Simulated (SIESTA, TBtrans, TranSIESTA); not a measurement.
## Green-function transport: In chain with CO on top of one atom

Aim: the current through In chain with CO on top of one atom as the bias grows, with the potential solved under bias. The current runs along the third cell vector; the first and last atoms are layers of the leads.

Program: SIESTA 5.4.2, TranSIESTA 5.4.2 and TBtrans 5.4.2. Level of theory: PBEsol, numerical atomic orbitals (DZP), PseudoDojo norm-conserving files converted to PSML; Green functions with half-infinite leads, in the first sound run; inputs show where later runs differ. Results are calculated unless marked as measured.

## 1. Set-up

The cell holds 13 atoms: 11 In, 1 C and 1 O. Cell: a = 9.000 Å, b = 9.000 Å, c = 32.450 Å, α = 90.0°, β = 90.0°, γ = 90.0°. Regions: left electrode layer, 3 atoms (3 In); scattering region, 7 atoms (5 In, 1 C and 1 O); right electrode layer, 3 atoms (3 In). Vacuum lies along a and b. The structure's axis is c.

Coordinates:

```cif
data_structure
_symmetry_space_group_name_H-M 'P 1'
_symmetry_Int_Tables_number 1
_cell_length_a 9.0000
_cell_length_b 9.0000
_cell_length_c 32.4500
_cell_angle_alpha 90.000
_cell_angle_beta 90.000
_cell_angle_gamma 90.000
_cell_volume 2628.45
loop_
_atom_site_label
_atom_site_type_symbol
_atom_site_fract_x
_atom_site_fract_y
_atom_site_fract_z
_atom_site_occupancy
In1 In 0.50000 0.50000 0.04545 1
In2 In 0.50000 0.50000 0.13636 1
In3 In 0.50000 0.50000 0.22727 1
In4 In 0.50000 0.50000 0.31818 1
In5 In 0.50000 0.50000 0.40909 1
In6 In 0.50000 0.50000 0.50000 1
C7 C 0.71619 0.50000 0.50000 1
O8 O 0.84508 0.50000 0.50000 1
In9 In 0.50000 0.50000 0.59091 1
In10 In 0.50000 0.50000 0.68182 1
In11 In 0.50000 0.50000 0.77273 1
In12 In 0.50000 0.50000 0.86364 1
In13 In 0.50000 0.50000 0.95455 1
```

## 2. The electrode

First the electrode alone: a periodic run of one principal layer, saved for the self-energies. Its Fermi level is the reference for all that follows.

File ELEC.fdf:

```
SystemLabel ELEC
NumberOfAtoms 3
NumberOfSpecies 3
%block ChemicalSpeciesLabel
  1 49 In
  2 6 C
  3 8 O
%endblock ChemicalSpeciesLabel
LatticeConstant 1.0 Ang
%block LatticeVectors
  9.000000 0.000000 0.000000
  0.000000 9.000000 0.000000
  0.000000 0.000000 8.850000
%endblock LatticeVectors
AtomicCoordinatesFormat Ang
%block AtomicCoordinatesAndAtomicSpecies
  4.500000 4.500000 1.475000 1
  4.500000 4.500000 4.425000 1
  4.500000 4.500000 7.375000 1
%endblock AtomicCoordinatesAndAtomicSpecies
XC.Functional GGA
XC.Authors PBEsol
PAO.BasisSize DZP
PAO.EnergyShift 0.01 Ry
PAO.SplitNorm 0.15
Mesh.Cutoff 300 Ry
ElectronicTemperature 300 K
Spin non-polarized
MaxSCFIterations 200
SCF.MustConverge true
SCF.DM.Tolerance 0.0001
SCF.H.Tolerance 0.001 eV
SCF.Mixer.Method Pulay
SCF.Mixer.Weight 0.1
SCF.Mixer.History 10
WriteMullikenPop 1
%block kgrid.MonkhorstPack
  1 0 0 0.0
  0 1 0 0.0
  0 0 34 0.0
%endblock kgrid.MonkhorstPack
Diag.ParallelOverK true
TS.HS.Save true
TS.DE.Save true
```

On the command line:

```console
$ OMP_NUM_THREADS=1 mpirun -n 4 siesta ELEC.fdf > main.lead.out
```

The log of the run:

```text
[set-up: chosen lines alone; mixer, timer, moment and ruler lines and repeats of a warning are left out throughout]
                           *  WELCOME TO SIESTA  *
reinit: Reading from file ELEC.fdf
reinit: System Label: ELEC
Semicore shell(s) with 10 electrons included in the valence for In
%block PAO.Basis                 # Define Basis set
# WARNING: This information might be incomplete!
In                    4                    # Species label, number of l-shells
 n=5   0   2                         # n, l, Nzeta
   6.106      4.453
   1.000      1.000
 n=5   1   2                         # n, l, Nzeta
   8.262      6.142
   1.000      1.000
 n=4   2   1                         # n, l, Nzeta
   3.604
   1.000
 n=5   2   1                         # n, l, Nzeta
   8.262
   1.000
C                     2                    # Species label, number of l-shells
 n=2   0   2                         # n, l, Nzeta
   4.484      3.054
   1.000      1.000
 n=2   1   2 P   1                   # n, l, Nzeta, Polarization, NzetaPol
   5.414      3.681
   1.000      1.000
O                     2                    # Species label, number of l-shells
 n=2   0   2                         # n, l, Nzeta
   3.540      2.304
   1.000      1.000
 n=2   1   2 P   1                   # n, l, Nzeta, Polarization, NzetaPol
   4.291      2.777
   1.000      1.000
%endblock PAO.Basis
siesta: System type = chain
initatomlists: Number of atoms, orbitals, and projectors:      3    54    54
redata: Spin configuration                          = none
redata: Mesh Cutoff                                 =   300.0000 Ry
redata: Max. number of SCF Iter                     =      200
Total number of electrons:    39.000000
siesta: k-grid: Number of k-points = 18
Attempting to read DM from file... Failed...
InitMesh: MESH = 96 x 96 x 96 = 884736
InitMesh: Mesh cutoff (required, used) =   300.000   314.456 Ry
[...]
iscf     Eharris(eV)        E_KS(eV)     FreeEng(eV)     dDmax    Ef(eV) dHmax(eV)
   scf:    1    -5406.834515    -5404.117098    -5404.134403  1.008091 -2.928604  2.791145
   scf:    2    -5404.237253    -5404.178021    -5404.195374  0.013455 -2.989715  2.375510
   scf:    3    -5404.438798    -5404.323476    -5404.340627  0.059813 -3.296126  0.294302
   scf:    4    -5404.323312    -5404.324200    -5404.342152  0.014317 -3.359546  0.235800
   scf:    5    -5404.329015    -5404.326823    -5404.343744  0.007262 -3.297852  0.024703
   scf:    6    -5404.326847    -5404.326835    -5404.343752  0.000178 -3.297262  0.018397
   scf:    7    -5404.326838    -5404.326838    -5404.343763  0.000593 -3.297276  0.000837
mix: Pulay -- inversion failed, > SVD [rank/size] 5 / 6
   scf:    8    -5404.326842    -5404.326840    -5404.343763  0.000021 -3.297158  0.000652
SCF Convergence by DM+H criterion
max |DM_out - DM_in|         :     0.0000207619
max |H_out - H_in|      (eV) :     0.0006520930
SCF cycle converged after 8 iterations
[...]
siesta: E_KS(eV) =            -5404.3268
[...]
Max    0.000000    constrained
[...]
siesta: Final energy (eV):
siesta:  Band Struct. =    -591.300441
siesta:       Kinetic =    3414.585187
siesta:       Hartree =    3423.567003
siesta:         Edftu =       0.000000
siesta:       Eso     =       0.000000
siesta:    Ext. field =       0.000000
siesta:         Exch. =   -1511.010503
siesta:         Corr. =    -103.111208
siesta:     Bulk bias =       0.000000
siesta:   Exch.-corr. =   -1614.121711
siesta:  Ion-electron =   -9918.195796
siesta:       Ion-ion =    -710.161523
siesta:       Ekinion =       0.000000
siesta: D3 dispersion =       0.000000
siesta:         Total =   -5404.326840
siesta:         Fermi =      -3.297158
[...]
WARNING: BASIS_ENTHALPY and BASIS_HARRIS_ENTHALPY files are deprecated. They will be removed in future releases.
[...]
Mulliken Atomic Populations:
Atom #   charge [q] valence [e]  Species
     1    -0.000000   13.000000  In
     2    -0.000000   13.000000  In
     3     0.000000   13.000000  In
--------------------
 Total    -0.000000
[...]
Job completed
Job completed
```

It took 4.3 s on 4 MPI ranks of Arm Neoverse V2, shared host; peak memory 0.84 GiB.

Numbers from this step:

* free energy: -5404.3438 eV
* Fermi energy: -3.297 eV
* orbitals: 54
* largest coupling past the next principal layer: 0 eV

SIESTA lists orbital radii in bohr. The longest on the lead's atoms, 8.26 bohr, is 4.37 Å, so two such orbitals overlap up to 8.74 Å; the nearest atoms of layers two apart are 11.80 Å apart. The projectors of the pseudopotentials let the Hamiltonian reach a little farther than the overlap.

The open system couples each principal layer to its neighbours alone. The stored Hamiltonian has no element past the next layer.

## 3. The junction at zero bias

This step: PBEsol, numerical atomic orbitals (DZP), PseudoDojo norm-conserving files converted to PSML; open system by non-equilibrium Green functions (TranSIESTA 5.4.2).

The scattering region is made self-consistent with the leads attached; the density comes from a contour in the complex plane, and the charge is free to flow in or out.

File DEV.fdf:

```
SystemLabel DEV
NumberOfAtoms 13
NumberOfSpecies 3
%block ChemicalSpeciesLabel
  1 49 In
  2 6 C
  3 8 O
%endblock ChemicalSpeciesLabel
LatticeConstant 1.0 Ang
%block LatticeVectors
  9.000000 0.000000 0.000000
  0.000000 9.000000 0.000000
  0.000000 0.000000 32.450000
%endblock LatticeVectors
AtomicCoordinatesFormat Ang
%block AtomicCoordinatesAndAtomicSpecies
  4.500000 4.500000 1.475000 1
  4.500000 4.500000 4.425000 1
  4.500000 4.500000 7.375000 1
  4.500000 4.500000 10.325000 1
  4.500000 4.500000 13.275000 1
  4.500000 4.500000 16.225000 1
  6.445700 4.500000 16.225000 2
  7.605700 4.500000 16.225000 3
  4.500000 4.500000 19.175000 1
  4.500000 4.500000 22.125000 1
  4.500000 4.500000 25.075000 1
  4.500000 4.500000 28.025000 1
  4.500000 4.500000 30.975000 1
%endblock AtomicCoordinatesAndAtomicSpecies
XC.Functional GGA
XC.Authors PBEsol
PAO.BasisSize DZP
PAO.EnergyShift 0.01 Ry
PAO.SplitNorm 0.15
Mesh.Cutoff 300 Ry
ElectronicTemperature 300 K
Spin non-polarized
MaxSCFIterations 200
SCF.MustConverge true
SCF.DM.Tolerance 0.002
SCF.H.Tolerance 0.03 eV
TS.SCF.DM.Tolerance 0.0001
TS.SCF.H.Tolerance 2.205e-04 Ry
SCF.Mixer.Method Pulay
SCF.Mixer.Weight 0.1
SCF.Mixer.History 10
WriteMullikenPop 1
%block kgrid.MonkhorstPack
  1 0 0 0.0
  0 1 0 0.0
  0 0 5 0.0
%endblock kgrid.MonkhorstPack
%block TS.Elecs
  Left
  Right
%endblock TS.Elecs
%block TS.Elec.Left
  HS ELEC.TSHS
  DM-init bulk
  chemical-potential Left
  semi-inf-direction -A3
  electrode-position 1
  bulk true
  Eta 0.0001 eV
  Out-of-core true
  tbt.Out-of-core false
%endblock TS.Elec.Left
%block TS.Elec.Right
  HS ELEC.TSHS
  DM-init bulk
  chemical-potential Right
  semi-inf-direction +A3
  electrode-position end -1
  bulk true
  Eta 0.0001 eV
  Out-of-core true
  tbt.Out-of-core false
%endblock TS.Elec.Right
%block TS.ChemPots
  Left
  Right
%endblock TS.ChemPots
%block TS.ChemPot.Left
  mu V/2
  contour.eq
    begin
      C-Left
      T-Left
    end
%endblock TS.ChemPot.Left
%block TS.Contour.C-Left
  part circle
  from -40.0 eV + V/2 to -10 kT + V/2
  points 25
  method g-legendre
%endblock TS.Contour.C-Left
%block TS.Contour.T-Left
  part tail
  from prev to inf
  points 10
  method g-fermi
%endblock TS.Contour.T-Left
%block TS.ChemPot.Right
  mu -V/2
  contour.eq
    begin
      C-Right
      T-Right
    end
%endblock TS.ChemPot.Right
%block TS.Contour.C-Right
  part circle
  from -40.0 eV - V/2 to -10 kT - V/2
  points 25
  method g-legendre
%endblock TS.Contour.C-Right
%block TS.Contour.T-Right
  part tail
  from prev to inf
  points 10
  method g-fermi
%endblock TS.Contour.T-Right
TS.Elecs.Neglect.Principal true
TS.Contours.Eq.Pole 2.5 eV
%block TS.Contours.nEq
  neq
%endblock TS.Contours.nEq
%block TS.Contour.nEq.neq
  part line
  from -|V|/2 - 5 kT to |V|/2 + 5 kT
  delta 0.02 eV
  method mid-rule
%endblock TS.Contour.nEq.neq
SaveElectrostaticPotential true
DM.UseSaveDM true
SolutionMethod transiesta
TS.Voltage 0 eV
TS.SCF.dQ.Converge false
TS.Contours.nEq.Eta 0.005 eV
```

On the command line:

```console
$ OMP_NUM_THREADS=1 mpirun -n 4 siesta DEV.fdf > main.scf0.out
```

The log of the run:

```text
[set-up: chosen lines alone; mixer, timer, moment and ruler lines and repeats of a warning are left out throughout]
                           *  WELCOME TO SIESTA  *
reinit: Reading from file DEV.fdf
reinit: System Label: DEV
Semicore shell(s) with 10 electrons included in the valence for In
# WARNING: This information might be incomplete!
siesta: System type = slab
initatomlists: Number of atoms, orbitals, and projectors:     13   224   219
redata: Spin configuration                          = none
redata: Mesh Cutoff                                 =   300.0000 Ry
redata: Max. number of SCF Iter                     =      200
Total number of electrons:   153.000000
siesta: k-grid: Number of k-points = 3
ts: Voltage                                         =    0.0000 Volts
ts: Electronic temperature                          =  300.000000 K
ts: Solution method                                 =    BTD
ts:           >> Electrodes <<
ts: >> Left
ts:   Semi-infinite direction for electrode         = negative wrt. E3
ts:   Chemical shift                                =    0.000000 eV
ts:   Electronic temperature                        =  300.000000 K
ts:   Bulk H, S in electrode region                 =    T
ts: >> Right
ts:   Semi-infinite direction for electrode         = positive wrt. E3
ts:   Chemical shift                                =    0.000000 eV
ts:   Electronic temperature                        =  300.000000 K
ts:   Bulk H, S in electrode region                 =    T
ts:            >> Residual contour <<
ts:    Number of poles                              =   16
ts:          >> Equilibrium contour <<
 Left principal cell is perfect!
 Right principal cell is perfect!
Attempting to read DM, EDM from TSDE file... Failed...
Attempting to read DM from file... Failed...
transiesta: Initialization run using siesta
InitMesh: MESH = 96 x 96 x 360 = 3317760
InitMesh: Mesh cutoff (required, used) =   300.000   314.456 Ry
[...]
iscf     Eharris(eV)        E_KS(eV)     FreeEng(eV)     dDmax    Ef(eV) dHmax(eV)
   scf:    1   -20409.096509   -20415.576363   -20415.646936  1.130779 -2.947451 17.318694
   scf:    2   -20388.895309   -20415.375415   -20415.424479  0.377092 -2.969430 18.491160
   scf:    3   -20400.588185   -20418.989585   -20419.060964  0.288540 -3.133967 11.666455
   scf:    4   -20417.534581   -20423.233149   -20423.298778  0.194759 -2.971672  6.590810
   scf:    5   -20423.676454   -20423.550199   -20423.613812  0.048663 -3.028226  6.638002
   scf:    6   -20422.749474   -20423.772911   -20423.837944  0.147158 -3.330631  6.063283
   scf:    7   -20420.363625   -20423.924520   -20423.996101  0.121276 -3.400863  5.660450
   scf:    8   -20424.901960   -20424.474832   -20424.546471  0.021275 -3.389061  3.373305
   scf:    9   -20424.332249   -20424.769272   -20424.838760  0.048230 -3.391988  1.429242
   scf:   10   -20424.812816   -20424.792167   -20424.861813  0.004147 -3.392146  1.180903
   scf:   11   -20424.811137   -20424.801978   -20424.871675  0.001752 -3.391427  1.055611
   scf:   12   -20424.796615   -20424.836823   -20424.907150  0.020104 -3.382587  0.475636
   scf:   13   -20424.830228   -20424.841498   -20424.911315  0.008414 -3.384076  0.302301
   scf:   14   -20424.843671   -20424.842694   -20424.912589  0.001081 -3.384635  0.211843
   scf:   15   -20424.843492   -20424.843740   -20424.913790  0.002600 -3.385195  0.014145
   scf:   16   -20424.843751   -20424.843758   -20424.913795  0.000434 -3.385200  0.012593
SCF Convergence by DM+H criterion
max |DM_out - DM_in|         :     0.0004341350
max |H_out - H_in|      (eV) :     0.0125931702
SCF cycle converged after 16 iterations
[...]
*  WELCOME TO TRANSIESTA  *
[...]
transiesta: Initializing bulk DM in electrodes.
[...]
transiesta: Charge distribution, target =    153.00000
Total charge                  [Q]  :    152.98471
Device                        [D]  :     74.16297
Left                          [E1] :    38.16250
Left                 / device [C1] :     0.82962
Right                         [E2] :    38.16250
Right                / device [C2] :     0.82962
Other                         [O]  :      0.83750
Excess charge                [dQ]  : -1.52859E-02
ts-q:         D        E1        C1        E2        C2         dQ
ts-q:    74.225    38.162     0.826    38.162     0.826  0.384E-01
[...]
iscf     Eharris(eV)        E_KS(eV)     FreeEng(eV)     dDmax    Ef(eV) dHmax(eV)
ts-scf:    1   -24848.625354   -24848.514686   -24848.514686  0.018933 -3.385200  0.441859
ts-q:    73.972    38.162     0.808    38.162     0.807 -0.251E+00
ts-scf:    2   -24845.987828   -24847.369757   -24847.369757  0.025437 -3.385200  1.170425
ts-q:    74.199    38.162     0.833    38.162     0.833  0.277E-01
ts-scf:    3   -24849.739048   -24848.583627   -24848.583627  0.025623 -3.385200  0.164047
ts-q:    74.172    38.162     0.828    38.162     0.828 -0.988E-02
ts-scf:    4   -24848.229111   -24848.408212   -24848.408212  0.003807 -3.385200  0.048164
ts-q:    74.176    38.162     0.831    38.162     0.831  0.109E-02
ts-scf:    5   -24848.553250   -24848.480533   -24848.480533  0.005205 -3.385200  0.022658
ts-q:    74.174    38.162     0.831    38.162     0.832  0.116E-03
ts-scf:    6   -24848.479285   -24848.479960   -24848.479960  0.001985 -3.385200  0.026111
ts-q:    74.173    38.162     0.832    38.162     0.832 -0.990E-03
ts-scf:    7   -24848.474961   -24848.477506   -24848.477506  0.001828 -3.385200  0.007216
ts-q:    74.173    38.162     0.832    38.162     0.832  0.354E-03
ts-scf:    8   -24848.475891   -24848.476672   -24848.476672  0.003185 -3.385200  0.006528
ts-q:    74.167    38.162     0.832    38.162     0.832 -0.670E-02
ts-scf:    9   -24848.428245   -24848.452702   -24848.452702  0.000950 -3.385200  0.031131
ts-q:    74.171    38.162     0.832    38.162     0.832 -0.263E-02
ts-scf:   10   -24848.479450   -24848.465982   -24848.465982  0.000689 -3.385200  0.009338
ts-q:    74.172    38.162     0.832    38.162     0.832 -0.107E-02
ts-scf:   11   -24848.475925   -24848.470916   -24848.470916  0.000234 -3.385200  0.000845
ts-q:    74.172    38.162     0.832    38.162     0.832 -0.993E-03
ts-scf:   12   -24848.471882   -24848.471397   -24848.471397  0.000180 -3.385200  0.000289
ts-q:    74.172    38.162     0.832    38.162     0.832 -0.102E-02
ts-scf:   13   -24848.471095   -24848.471247   -24848.471247  0.000034 -3.385200  0.000253
SCF Convergence by DM+H criterion
max |DM_out - DM_in|         :     0.0000344415
max |H_out - H_in|      (eV) :     0.0002525527
     Q(TS) - Q(dev)          :    -0.0010232521
SCF cycle converged after 13 iterations
[...]
siesta: E_KS(eV) =           -20424.8277
[...]
Max    4.164885    constrained
[...]
Max    4.164885    constrained
[...]
transiesta: Charge distribution, target =    153.00000
Total charge                  [Q]  :    152.99898
Device                        [D]  :     74.17228
Left                          [E1] :    38.16250
Left                 / device [C1] :     0.83210
Right                         [E2] :    38.16250
Right                / device [C2] :     0.83210
Other                         [O]  :      0.83750
Excess charge                [dQ]  : -1.02325E-03
[...]
siesta: Final energy (eV):
siesta:  Band Struct. =   -2326.317115
siesta:       Kinetic =   12919.501368
siesta:       Hartree =   13463.399769
siesta:         Edftu =       0.000000
siesta:       Eso     =       0.000000
siesta:    Ext. field =       0.000000
siesta:         Exch. =   -5694.453445
siesta:         Corr. =    -391.344055
siesta:     Bulk bias =       0.000000
siesta:   Exch.-corr. =   -6085.797500
siesta:  Ion-electron =  -38558.312405
siesta:       Ion-ion =   -2163.618893
siesta:       Ekinion =       0.000000
siesta: D3 dispersion =       0.000000
siesta:         Total =  -20424.827662
ts:         E-dN  =       0.000000
ts:     Band Stru =   -1144.386745
ts:       Kinetic =    6092.928002
ts:      Ion-elec =  -36155.382625
ts:         Total =  -24848.471247
siesta:         Fermi =      -3.385200
siesta: Atomic forces (eV/Ang):
siesta:      1    0.000004   -0.000000    0.000115
siesta:      2   -0.000485    0.000000    0.003558
siesta:      3   -0.003672    0.000000   -0.098101
siesta:      4   -0.024226    0.000000   -0.177515
siesta:      5    0.084705    0.000000    0.491076
siesta:      6   -4.164885   -0.000000    0.000003
siesta:      7    2.042846    0.000000    0.000000
siesta:      8    2.003042    0.000000    0.000000
siesta:      9    0.084705    0.000000   -0.491065
siesta:     10   -0.024227    0.000000    0.177522
siesta:     11   -0.003672   -0.000000    0.098099
siesta:     12   -0.000485   -0.000000   -0.003570
siesta:     13    0.000004    0.000000   -0.000124
siesta: ----------------------------------------
siesta:    Tot   -0.006346    0.000000   -0.000001
[...]
WARNING: BASIS_ENTHALPY and BASIS_HARRIS_ENTHALPY files are deprecated. They will be removed in future releases.
[...]
Mulliken Atomic Populations:
Atom #   charge [q] valence [e]  Species
     1    -0.000000   13.000000  In
     2    -0.000320   13.000320  In
     3     0.003022   12.996978  In
     4     0.005255   12.994745  In
     5     0.098179   12.901821  In
     6    -0.251674   13.251674  In
     7    -0.177719    4.177719  C
     8     0.218141    5.781859  O
     9     0.098179   12.901821  In
    10     0.005258   12.994742  In
    11     0.003023   12.996977  In
    12    -0.000320   13.000320  In
    13     0.000000   13.000000  In
--------------------
 Total     0.001023
[...]
dhscf: Vacuum level (max, mean) =    0.356450    0.011499 eV
[...]
Job completed
Job completed
```

Elapsed: 33 s, on 4 MPI ranks; peak memory 1.4 GiB.

This step gave:

| Item | Value |
| --- | --- |
| orbitals | 224 |
| excess charge of the open region | -0.00102 e |

The open region is not held to a fixed charge; it ends 0.0010 electron under neutrality, which is small. The largest force on an atom between the electrode layers and over 3 Å from them is 4.2 eV/Å, so this geometry lies far from its minimum at this level.

(Part 1 of 6 ends here.)

[Logs are printed without paths, hosts, clocks, repeated set-up lines and the standing remarks that a program may print on its own settings, such as how far it seeks lower states.]

[Hosts, paths, dates, database ids (printed as entryN), source tags and the programs' standing remarks are cut or masked in the printed files.]

[The hand estimate by Mott's formula is printed only where it lies within 25 % of the full integral.]
